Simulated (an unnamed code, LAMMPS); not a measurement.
# Molecular dynamics of glassy 68SiO2-14MgO-11ZnO-7BaO (mol %) (75 atoms), part 2 of 3

Wanted: a short trajectory of glassy 68SiO2-14MgO-11ZnO-7BaO (mol %) (75 atoms) with its pair distributions.

unnamed code; Kohn-Sham DFT, PBE, PAW (set soft_2), plane waves.

The cell: 19 Si, 4 Mg, 3 Zn, 2 Ba and 47 O. The quench rate of 25 K/ps is many orders above laboratory rates. The starting topology of bonds comes from the classical model. Only the Γ point is sampled, in a cell whose shortest periodic width is 10 Å. No spin–orbit coupling is included.

So far: Starting point; The classical run that made the cell; Dynamics at 400 K.

## Step 3: Dynamics at 400 K (continued)

The trajectory, sampled:

| time (fs) | T (K) | potential (meV/atom) | conserved (meV/atom) |
| --- | --- | --- | --- |
| 0.0 | 400 | 0.0 | 0.00 |
| 13.0 | 450 | -6.4 | -0.02 |
| 27.0 | 325 | 9.6 | 0.01 |
| 40.0 | 333 | 8.5 | 0.00 |
| 53.0 | 381 | 2.4 | -0.01 |
| 67.0 | 371 | 3.7 | -0.01 |
| 80.0 | 410 | -1.2 | 0.00 |
| 93.0 | 418 | -2.3 | -0.01 |
| 107.0 | 382 | 2.4 | 0.01 |
| 120.0 | 418 | -2.3 | -0.01 |
| 133.0 | 379 | 2.7 | 0.00 |
| 147.0 | 402 | -0.2 | 0.00 |
| 160.0 | 393 | 0.9 | 0.00 |
| 173.0 | 344 | 7.2 | 0.01 |
| 187.0 | 362 | 4.8 | -0.01 |
| 200.0 | 397 | 0.3 | -0.03 |

Mean square displacement from the first frame to the last: Si 0.046 Å², Mg 0.072 Å², Zn 0.088 Å², Ba 0.16 Å², O 0.098 Å².

Mean square displacement against time lag:

| time lag (fs) | Ba (Å²) | Mg (Å²) | O (Å²) | Si (Å²) | Zn (Å²) |
| --- | --- | --- | --- | --- | --- |
| 1.0 | 6.7e-6 | 3.8e-5 | 5.8e-5 | 3.6e-5 | 1.3e-5 |
| 5.0 | 1.7e-4 | 9.4e-4 | 0.00142 | 8.8e-4 | 3.2e-4 |
| 9.0 | 5.5e-4 | 0.00296 | 0.00436 | 0.00267 | 0.00104 |
| 17.0 | 0.00198 | 0.00973 | 0.0129 | 0.00762 | 0.00364 |
| 21.0 | 0.00303 | 0.0141 | 0.0176 | 0.0100 | 0.00546 |
| 25.0 | 0.00430 | 0.0189 | 0.0222 | 0.0121 | 0.00758 |
| 29.0 | 0.00579 | 0.0239 | 0.0267 | 0.0137 | 0.00996 |
| 34.0 | 0.00797 | 0.0303 | 0.0325 | 0.0152 | 0.0133 |
| 42.0 | 0.0121 | 0.0399 | 0.0417 | 0.0172 | 0.0191 |
| 46.0 | 0.0145 | 0.0440 | 0.0459 | 0.0182 | 0.0221 |
| 50.0 | 0.0171 | 0.0475 | 0.0498 | 0.0193 | 0.0253 |
| 54.0 | 0.0199 | 0.0504 | 0.0532 | 0.0205 | 0.0286 |
| 58.0 | 0.0229 | 0.0526 | 0.0563 | 0.0220 | 0.0319 |
| 67.0 | 0.0302 | 0.0554 | 0.0634 | 0.0259 | 0.0394 |
| 71.0 | 0.0337 | 0.0557 | 0.0668 | 0.0277 | 0.0428 |
| 75.0 | 0.0374 | 0.0554 | 0.0703 | 0.0294 | 0.0462 |
| 79.0 | 0.0411 | 0.0547 | 0.0738 | 0.0310 | 0.0496 |
| 83.0 | 0.0450 | 0.0535 | 0.0772 | 0.0323 | 0.0530 |
| 91.0 | 0.0531 | 0.0506 | 0.0832 | 0.0344 | 0.0598 |
| 95.0 | 0.0573 | 0.0490 | 0.0860 | 0.0354 | 0.0632 |
| 100.0 | 0.0627 | 0.0470 | 0.0895 | 0.0366 | 0.0675 |

Over the second half of 200 fs the temperature averages 386 K with swings of 27 K r.m.s. The conserved energy stays within 0.054 meV/atom, peak to peak. From first frame to last Ba has the largest mean square displacement, 0.16 Å² at the end; the farthest move is 0.65 Å. The run spans 0.20 ps, too short for its means to be equilibrium values.

## Step 4: Structure statistics late in the run

The g(r) is a mean over the second half; what follows it is taken at the last frame.

Density 2.67 g/cm³, 15.37 Å³ an atom.

Mean of 14 frames. Pair distribution functions g(r), in bins of 0.2 Å:

| r (Å) | total | O-O | O-Si | O-Mg | O-Zn | O-Ba | Si-Si |
| --- | --- | --- | --- | --- | --- | --- | --- |
| 1.50 | 0.92 | 0.00 | 2.90 | 0.00 | 0.00 | 0.00 | 0.00 |
| 1.70 | 3.65 | 0.00 | 11.46 | 0.06 | 0.00 | 0.00 | 0.00 |
| 1.90 | 0.56 | 0.00 | 0.03 | 4.66 | 4.74 | 0.00 | 0.00 |
| 2.10 | 0.36 | 0.00 | 0.00 | 3.69 | 2.30 | 0.00 | 0.00 |
| 2.30 | 0.13 | 0.06 | 0.00 | 0.65 | 1.31 | 0.00 | 0.00 |
| 2.50 | 0.70 | 1.53 | 0.00 | 0.08 | 0.65 | 1.51 | 0.00 |
| 2.70 | 1.85 | 4.33 | 0.00 | 0.35 | 0.32 | 2.75 | 0.00 |
| 2.90 | 0.64 | 1.12 | 0.00 | 0.06 | 0.47 | 1.54 | 0.80 |
| 3.10 | 0.69 | 0.52 | 0.09 | 0.17 | 0.58 | 0.85 | 4.29 |
| 3.30 | 0.75 | 0.59 | 0.38 | 0.44 | 0.17 | 1.00 | 2.37 |
| 3.50 | 0.80 | 0.80 | 0.73 | 0.92 | 0.65 | 0.74 | 0.00 |
| 3.70 | 0.90 | 0.62 | 1.23 | 1.40 | 1.65 | 0.63 | 0.04 |
| 3.90 | 1.15 | 0.75 | 1.66 | 1.69 | 1.67 | 1.22 | 0.13 |
| 4.10 | 1.34 | 0.79 | 2.39 | 0.84 | 0.99 | 1.13 | 0.40 |
| 4.30 | 1.25 | 0.88 | 1.75 | 1.22 | 1.81 | 1.01 | 0.59 |
| 4.50 | 0.99 | 0.98 | 0.97 | 1.42 | 1.22 | 0.82 | 1.01 |
| 4.70 | 1.05 | 1.24 | 0.85 | 1.17 | 0.98 | 1.26 | 1.06 |
| 4.90 | 1.08 | 1.29 | 0.62 | 1.50 | 0.80 | 1.31 | 1.79 |
| 5.10 | 1.04 | 1.35 | 0.76 | 0.67 | 0.91 | 0.84 | 1.36 |

Bonds by pair of elements; cutoffs follow the first minimum of g(r), held within bounds set by covalent radii, and pairs that aren't listed don't count as bonded:

| pair A-B | cutoff (Å) | bonds | mean length (Å) | spread (Å) | shortest (Å) | B about A | A about B |
| --- | --- | --- | --- | --- | --- | --- | --- |
| O-Si | 2.12 | 76 | 1.64 | 0.049 | 1.53 | 1.62 | 4 |
| O-Mg | 2.48 | 15 | 2.01 | 0.146 | 1.85 | 0.319 | 3.75 |
| O-Zn | 2.5 | 12 | 2.10 | 0.208 | 1.84 | 0.255 | 4 |
| O-Ba | 3.29 | 11 | 2.80 | 0.193 | 2.51 | 0.234 | 5.5 |

The cutoff for O-Ba falls short of the minimum of g(r), so counts run low and odd coordinations can be artefacts.

How many atoms have how many bonded neighbours:

| element | mean | 2 | 3 | 4 | 5 | 6 |
| --- | --- | --- | --- | --- | --- | --- |
| Ba | 5.5 | 0 | 0 | 0 | 1 | 1 |
| Mg | 3.75 | 0 | 1 | 3 | 0 | 0 |
| O | 2.43 | 28 | 18 | 1 | 0 | 0 |
| Si | 4 | 0 | 0 | 19 | 0 | 0 |
| Zn | 4 | 0 | 0 | 3 | 0 | 0 |

Bond angles (no mean is given where the spread exceeds 20°):

| angle | count | mean (°) | spread (°) |
| --- | --- | --- | --- |
| O-Si-O | 114 | 109 | 6.2 |
| Si-O-Si | 29 | 148 | 13.7 |
| O-Ba-O | 25 | - | - |
| O-Mg-O | 21 | - | - |
| O-Zn-O | 18 | - | - |

Oxygen atoms by the number of network formers (Si, P, Ge, B, Al, As, Ga) bound to them:

| network formers bound to O | O atoms | per cent |
| --- | --- | --- |
| 0 | 0 | 0 |
| 1 | 18 | 38.3 |
| 2 | 29 | 61.7 |

Network units: each former by its oxygen neighbours and how many of them bridge to another former:

| former | O neighbours | bridging O | atoms |
| --- | --- | --- | --- |
| Si | 4 | 2 | 4 |
| Si | 4 | 3 | 10 |
| Si | 4 | 4 | 5 |

Bond length by coordination (bonds to H left out):

| element | coordination | atoms | mean bond length (Å) |
| --- | --- | --- | --- |
| Ba | 5 | 1 | 2.79 |
| Ba | 6 | 1 | 2.81 |
| Mg | 3 | 1 | 1.91 |
| Mg | 4 | 3 | 2.04 |
| O | 2 | 28 | 1.67 |
| O | 3 | 18 | 2.01 |
| O | 4 | 1 | 2.25 |

Rings of the network by King's shortest-path rule, up to 12 atoms, one path for each pair of neighbours; H, halogens, alkali and alkaline-earth atoms are left out, and the last column divides by all other atoms, bonded or not:

| ring size (atoms) | rings | per network atom |
| --- | --- | --- |
| 4 | 2 | 0.029 |
| 8 | 4 | 0.058 |
| 10 | 13 | 0.188 |
| 12 | 9 | 0.13 |

For some of the pairs, g(r) has its first main peak near 2.7 Å (O-O), 1.6 Å (O-Si), 1.9 Å (O-Mg), 2.0 Å (O-Zn), 2.7 Å (O-Ba) and 3.2 Å (Si-Si). The O-Si-O angle averages 109° with a spread of 6°. Counting bonds to Si alone, not to Zn, 62 % of the oxygens join two of these atoms and 38 % one. The commonest Si unit has 4 oxygens, 3 of them shared with other formers (10 of 19 atoms). Rings of 10 atoms are the most common (46 % of those counted); sizes run from 4 to 12, where the search stops.

## Step 5: Single point at the last frame

The last frame is solved once more, with the analyses that the dynamics left out.

input.yaml reads:

```yaml
crystal:
  lattice:
    - [10.4854, 0.0, 0.0]
    - [0.0, 10.4854, 0.0]
    - [0.0, 0.0, 10.4854]
  atoms:
    - { symbol: Si, position: [0.49862, 0.66162, 0.58674] }
    - { symbol: Si, position: [0.53967, 0.20131, 0.48854] }
    - { symbol: Si, position: [0.35256, 0.294, 0.28051] }
    - { symbol: Si, position: [0.6544, 0.89804, 0.14799] }
    - { symbol: Si, position: [0.18897, 0.99245, 0.53936] }
    - { symbol: Si, position: [0.54856, 0.95703, 0.67806] }
    - { symbol: Si, position: [0.06373, 0.9179, 0.89282] }
    - { symbol: Si, position: [0.08731, 0.90374, 0.19445] }
    - { symbol: Si, position: [0.30535, 0.06184, 0.8051] }
    - { symbol: Si, position: [0.46951, 0.57125, 0.88267] }
    - { symbol: Si, position: [0.18206, 0.64704, 0.86196] }
    - { symbol: Si, position: [0.07688, 0.16333, 0.34319] }
    - { symbol: Si, position: [0.84616, 0.33759, 0.84347] }
    - { symbol: Si, position: [0.30755, 0.58106, 0.36979] }
    - { symbol: Si, position: [0.97131, 0.51695, 0.0294] }
    - { symbol: Si, position: [0.41055, 0.2903, 0.97221] }
    - { symbol: Si, position: [0.01067, 0.62506, 0.30935] }
    - { symbol: Si, position: [0.68199, 0.19126, 0.02724] }
    - { symbol: Si, position: [0.71456, 0.64836, 0.05435] }
    - { symbol: Mg, position: [0.78713, 0.29382, 0.3148] }
    - { symbol: Mg, position: [0.38855, 0.90295, 0.2986] }
    - { symbol: Mg, position: [0.77606, 0.95633, 0.90849] }
    - { symbol: Mg, position: [0.72828, 0.67447, 0.36537] }
    - { symbol: Zn, position: [0.62495, 0.42531, 0.64672] }
    - { symbol: Zn, position: [0.36511, 0.77005, 0.08913] }
    - { symbol: Zn, position: [0.18765, 0.71768, 0.5957] }
    - { symbol: Ba, position: [0.86459, 0.10244, 0.6178] }
    - { symbol: Ba, position: [0.17452, 0.32524, 0.6475] }
    - { symbol: O, position: [0.43721, 0.99162, 0.78098] }
    - { symbol: O, position: [0.74526, 0.43104, 0.774] }
    - { symbol: O, position: [0.17914, 0.57426, 0.72366] }
    - { symbol: O, position: [0.15278, 0.60151, 0.39064] }
    - { symbol: O, position: [0.37771, 0.3012, 0.12512] }
    - { symbol: O, position: [0.93898, 0.96607, 0.82814] }
    - { symbol: O, position: [0.03029, 0.77524, 0.2571] }
    - { symbol: O, position: [0.11208, 0.77844, 0.85684] }
    - { symbol: O, position: [0.7145, 0.85836, 0.28113] }
    - { symbol: O, position: [0.5413, 0.21285, 0.97582] }
    - { symbol: O, position: [0.68697, 0.22916, 0.46023] }
    - { symbol: O, position: [0.69959, 0.038, 0.06765] }
    - { symbol: O, position: [0.51382, 0.81382, 0.60448] }
    - { symbol: O, position: [0.24466, 0.89911, 0.18623] }
    - { symbol: O, position: [0.71647, 0.26541, 0.1518] }
    - { symbol: O, position: [0.71152, 0.60032, 0.192] }
    - { symbol: O, position: [0.18991, 0.00712, 0.88515] }
    - { symbol: O, position: [0.48769, 0.58937, 0.72658] }
    - { symbol: O, position: [0.58876, 0.60069, 0.96981] }
    - { symbol: O, position: [0.48972, 0.31304, 0.59365] }
    - { symbol: O, position: [0.77138, 0.2044, 0.9002] }
    - { symbol: O, position: [0.53368, 0.05984, 0.5615] }
    - { symbol: O, position: [0.04296, 0.03558, 0.26026] }
    - { symbol: O, position: [0.91777, 0.38011, 0.97562] }
    - { symbol: O, position: [0.68162, 0.9574, 0.74591] }
    - { symbol: O, position: [0.70158, 0.80043, 0.03453] }
    - { symbol: O, position: [0.34729, 0.43365, 0.35331] }
    - { symbol: O, position: [0.34133, 0.66916, 0.91859] }
    - { symbol: O, position: [0.24928, 0.07826, 0.65829] }
    - { symbol: O, position: [0.89131, 0.62186, 0.40597] }
    - { symbol: O, position: [0.9528, 0.25955, 0.37094] }
    - { symbol: O, position: [0.10857, 0.56482, 0.97185] }
    - { symbol: O, position: [0.35356, 0.63149, 0.51645] }
    - { symbol: O, position: [0.85537, 0.62064, 0.98236] }
    - { symbol: O, position: [0.29891, 0.96059, 0.44297] }
    - { symbol: O, position: [0.10298, 0.86991, 0.57819] }
    - { symbol: O, position: [0.03577, 0.92234, 0.04706] }
    - { symbol: O, position: [0.50116, 0.881, 0.13939] }
    - { symbol: O, position: [0.00881, 0.53222, 0.1789] }
    - { symbol: O, position: [0.20807, 0.23329, 0.29591] }
    - { symbol: O, position: [0.09947, 0.10977, 0.48736] }
    - { symbol: O, position: [0.4466, 0.21002, 0.36727] }
    - { symbol: O, position: [0.61569, 0.60119, 0.50913] }
    - { symbol: O, position: [0.42326, 0.42749, 0.90726] }
    - { symbol: O, position: [0.37379, 0.67707, 0.2696] }
    - { symbol: O, position: [0.32026, 0.21274, 0.87168] }
    - { symbol: O, position: [0.95449, 0.28855, 0.73917] }
kpoints:
  mp_grid: { grid: [1, 1, 1] }
hamiltonian:
  xc: pbe
scf:
  occupations: { method: fixed }
output:
  forces: true
  stress: true
  populations: true
  dos:
    method: { smearing: { sigma: 0.1 } }
    de: 0.1
    projected: { site_lists: { Ba: [Ba], Mg: [Mg], O: [O], Si: [Si], Zn: [Zn] } }
  eigenvalues: true
  write_density: true
  write_potential: true
  volumetric_format: npy
```

Launch:

```bash
> dft run input.yaml --threads 4 --pin off --max-ram 8192MiB --backend cpu --events-out ev --progress --plain --runs-dir out
```

Numbers of over 12 decimals in the logs are rounded to 6 here.

The log of the run:

```text
[...]
Crystal: 75 atoms, lattice volume = 1152.803 Å³
Basis set: ecut = 420 eV, 22575 PW (Γ), exchange–correlation on 144×144×144 points (8 copies of the dense FFT grid, shifted against one another)
Bands: 302, of which v1, the nominal top of the filled ones, is band 227 counted from 1 (226 counted from 0)
Symmetry: 1 space group operations
[...]
k-points: 1
[...]
SCF iter   1: F=—  HF=-68376.092527 eV  |F-HF|=—  |Δ(HF+E_count)|=         —  Δρ=2.41e-3  dr2=1.23e-1  ethr=1.77e-3  ⟨swp⟩=4.0  Hψ=1159  notcnv=0  defer=73
[...]
SCF iter  10: F=-68376.073476 eV  HF=-68376.073476 eV  |F-HF|=4.73e-9  |Δ(HF+E_count)|=   6.14e-8  Δρ=1.81e-6  dr2=3.79e-8  ethr=2.20e-11  ⟨swp⟩=24.0  Hψ=3081  notcnv=0
SCF 1 converged in 10 iterations: F = -68376.073476 eV  dr2 = 3.79e-8
[...]
WARN: The input density's exchange-correlation potential varies sharply where the density is thin. Do not read a vacuum level from v_tot or v_xc, or from such a field of the output density. On a cell that repeats whose density bears no net charge and no dipole along the vacuum's axis use v_es (v_loc + v_h of the components); [...]
SCF converged after 10 iterations
Free energy (F): -68376.073476 eV
[...]
Internal energy: -68376.073476 eV  (E = F + TS)
E sigma→0 (E₀):  -68376.073476 eV
Fermi energy:    2.812163 eV
[...]
--- Forces (eV/Å), atoms counted from 1 ---
  atom   1  Si     0.08337532     0.21834885    -0.60535832
  atom   2  Si     0.39513758     1.13573545     3.44186191
  atom   3  Si    -1.69466358     0.47756621    -0.51114999
  atom   4  Si     0.30755676     0.43607504     0.40757152
  atom   5  Si     1.24188892    -0.65860308    -0.53118941
  atom   6  Si    -0.81727472    -0.84859514    -1.94190256
  atom   7  Si    -0.04250567     0.87250172     2.79788775
  atom   8  Si     1.33363306    -0.33234368    -1.60206230
  atom   9  Si    -0.34181062     2.24532058    -0.58603375
  atom  10  Si    -0.47618591     0.49213422    -0.78968882
  atom  11  Si     0.38300223    -2.45710867     0.33782404
  atom  12  Si    -2.05085822     1.14761947    -0.76926376
  atom  13  Si     0.38756459    -1.12593983    -1.25691775
  atom  14  Si     0.54454086     1.69485033    -0.91644713
[...]
atom  74  O     -0.64180764    -1.45243244    -0.82535933
  atom  75  O     -0.26732599     0.15710425     0.44647523
  max |Σ_I F_I| component: 5.57e-5 eV/Å
--- Stress (GPa, compression-positive) ---
        0.242271      -0.730898      -0.017928
       -0.730897      -0.411511      -0.029010
       -0.017925      -0.029011      -1.449304
  P = ⅓ Tr σ = -0.5395 GPa (-5.395 kbar)
--- Band table (eV) ---
[...]
--- Löwdin populations: 75 sites ---
  site symbol       q [e]
     0     Si      2.3289
     1     Si      2.3388
     2     Si      2.2142
[...]
74      O      7.0656
  spilling = 0.012098 (of n_electrons = 454.000000)
```

The job ended after 13 s (4 threads of Arm Neoverse V2, shared host; peak memory 1.4 GiB; 50 s of CPU time).

The program notes that the exchange-correlation potential is rough where the density is thin.

The run gave:

```
free energy                                      : -68376.0735 eV
free energy per atom                             : -911.6810 eV/atom
SCF cycles                                       : 10
pressure                                         : -0.5395 GPa
r.m.s. force component                           : 0.8631 eV/Å
longest force                                    : 3.646 eV/Å
Fermi energy                                     : 2.812 eV
gap (highest filled to lowest empty level) : 3.148 eV
spilling of the projection                       : 0.0121
```

Length of the force by element:

| element | coordination | atoms | mean length of the force (eV/Å) | spread | least | most |
| --- | --- | --- | --- | --- | --- | --- |
| Ba | all | 2 | 0.701 | 0.0766 | 0.625 | 0.778 |
| Mg | all | 4 | 0.833 | 0.364 | 0.594 | 1.46 |
| O | all | 47 | 1.15 | 0.571 | 0.141 | 2.59 |
| Si | all | 19 | 1.95 | 0.730 | 0.649 | 3.65 |
| Zn | all | 3 | 0.979 | 0.112 | 0.821 | 1.07 |

Löwdin charges by element (they lack the spilled electrons, 0.073 e an atom on average):

| element | coordination | atoms | mean charge (e) | spread | least | most |
| --- | --- | --- | --- | --- | --- | --- |
| Ba | all | 2 | 1.86 | 0.0025 | 1.85 | 1.86 |
| Mg | all | 4 | 1.66 | 0.0093 | 1.65 | 1.67 |
| O | all | 47 | -0.889 | 0.100 | -1.07 | -0.771 |
| Si | all | 19 | 1.71 | 0.0482 | 1.63 | 1.80 |
| Zn | all | 3 | 1.48 | 0.0052 | 1.47 | 1.49 |

States in the cell by windows of 1 eV, zero at the Fermi level; the larger projections on atomic orbitals stand beside the total:

| from (eV) | to (eV) | total | O p | Si p | Zn d |
| --- | --- | --- | --- | --- | --- |
| -14 | -12 | 0.0 | 0.0 | 0.0 | 0.0 |
| -12 | -11 | 6.0 | 0.2 | 0.0 | 0.0 |
| -11 | -10 | 8.0 | 1.6 | 0.1 | 0.0 |
| -10 | -9 | 6.9 | 4.6 | 0.4 | 0.0 |
| -9 | -8 | 10.0 | 6.8 | 0.9 | 0.0 |
| -8 | -7 | 13.8 | 9.8 | 1.8 | 0.2 |
| -7 | -6 | 21.1 | 14.2 | 3.0 | 2.7 |
| -6 | -5 | 34.0 | 14.9 | 2.7 | 15.2 |
| -5 | -4 | 35.7 | 22.8 | 2.5 | 7.5 |
| -4 | -3 | 49.5 | 41.2 | 3.0 | 1.9 |
| -3 | -2 | 53.2 | 47.8 | 1.7 | 1.2 |
| -2 | -1 | 46.2 | 42.9 | 1.1 | 0.7 |
| -1 | 0 | 37.9 | 35.9 | 0.7 | 0.3 |
| 0 | 1 | 1.6 | 1.5 | 0.0 | 0.0 |
| 1 | 2 | 0.0 | 0.0 | 0.0 | 0.0 |
| 2 | 3 | 0.1 | 0.0 | 0.0 | 0.0 |
| 3 | 4 | 1.9 | 0.2 | 0.1 | 0.0 |
| 4 | 5 | 4.4 | 0.7 | 0.4 | 0.0 |

With fixed occupations the program's Fermi level is the highest filled level; weight inside the gap is the broadening of levels at its edges.

Between -26 and -14 eV lie 96 more states.

The stored curve holds about 420 of the 454 electrons; the rest, give or take the few that broadening carries across the Fermi level, lie in deeper levels below its range.

The levels nearest the highest filled one (over half full), pooled over k-points and spins:

| level less the highest filled one (eV) | occupation |
| --- | --- |
| -0.224 | 2 |
| -0.174 | 2 |
| -0.140 | 2 |
| -0.115 | 2 |
| -0.0114 | 2 |
| 0 | 2 |
| 3.15 | 0 |
| 4.25 | 0 |
| 4.43 | 0 |
| 5.07 | 0 |
| 5.34 | 0 |
| 5.39 | 0 |

Electrostatic potential energy in the bc plane at fractional x = 0.189, with atoms of Si and Zn and Ba and O within 0.2 Å of it. With pseudopotentials it is smooth inside the atoms' cores, unlike the true potential.

Values in eV, 13 rows by 16 columns, each cell a mean:
```
 -7   7   9   9   9   8   8   9   6  -1 -10  -2   6   7   6   0
-37  -2   8   8   8   7   8   8   4 -24 -41 -25   2   6   5 -21
 -1   3   5   6   4   2   4   7   2 -19 -25 -10   4   7   7   4
  5   4   5   0 -17 -25 -12   4 -16 -38  -7   2   4   7   8   7
 -3  -6   5  -5 -33 -40 -26   1   4  -3  -9 -28 -16   5   5  -1
-35  -5   6   1 -15 -22 -10   3   7   5 -14 -35 -22   3  -3 -34
-27  -2   6   6   4   3   4   6   7   6   3  -2   2   7   1 -26
  4   5   5   6   7   7   8   8   4 -24  -9   7   8   9   8   5
  8   6   2 -21 -12   8   9   8   5 -10  -1   8   9   9   9   9
  8   8   5 -21 -13   8   9   8   7   7   8   9   9   7   3   6
  8   9   9   9   9   9   9   9   9   9   9   9   8   3 -15   2
  9   9   9   9   9   9   9   9   9   9   9   8   8   7   6   8
  9   9   9   9   9   9   9   9   9   8   7   7   7   8   8   9
```
Columns run along b (10.5 Å; values clipped at the 3rd and 97th percentile), rows up along c (10.5 Å). Atoms in or near the plane, at fractional coordinates: Si at (0.99, 0.54), Si at (0.65, 0.86), Zn at (0.72, 0.60), Ba at (0.33, 0.65), O at (0.57, 0.72), O at (0.01, 0.89), O at (0.23, 0.30).

[end of part 2 of 3]

[Logs are printed without paths, hosts, clocks, repeated set-up lines and the standing remarks that a program may print on its own settings, such as how far it seeks lower states.]

[Hosts, paths, dates, database ids (printed as entryN), source tags and the programs' standing remarks are cut or masked in the printed files.]
